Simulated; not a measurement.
# Calculated records

```xyz
3
Lattice="3.436 0.000 0.000 -1.718 2.976 0.000 0.000 0.000 21.086" Properties=species:S:1:pos:R:3 subject="1T-CrSTe monolayer in a perpendicular field" method="plane-wave DFT, PBE-D3(BJ), built-in PAW (and 1 further level or step)" program="unnamed code" settings_of_one_run="cutoff 420 eV, 18×18×1 k-mesh, smearing width 0.02585 eV, collinear spin, 1 layers, stack 1T-CrSTe monolayer, starting moments -0.12 2.32 -0.08 μB" cost="4 runs, 2.9 min in all on 2 threads of Intel Xeon 6975P-C (Granite Rapids), shared host (the runs of this entry)" notes="The run is spin-polarised, with a total moment of 2.46 μB a cell (absolute 3.02). The program’s warnings: dispersion switch in reach and xc potential rough in thin density. There is no gap over 0.03 eV, with or without the field. For an open d or f shell that can be the fault of a semilocal functional without a Hubbard term. Spin-orbit coupling is left out, which matters for the bands of elements this heavy." gap_without_field="none" work_function_upper_face="5.61 eV" step_between_the_vacuum_levels="0.864 eV" equivalent_conductor_thickness_atoms_held="5.47 Å"
Te    1.718    0.992    9.000
Cr    0.000    0.000   10.928
S     0.000    1.984   12.086
```

[Logs are printed without paths, hosts, clocks, repeated set-up lines and the standing remarks that a program may print on its own settings, such as how far it seeks lower states.]

[Hosts, paths, dates, database ids (printed as entryN), source tags and the programs' standing remarks are cut or masked in the printed files.]

[Maps of the electrostatic potential energy from the program leave out the sawtooth potential of an applied field or a dipole correction, so their vacuum need not be flat; planar profiles and work functions include it.]
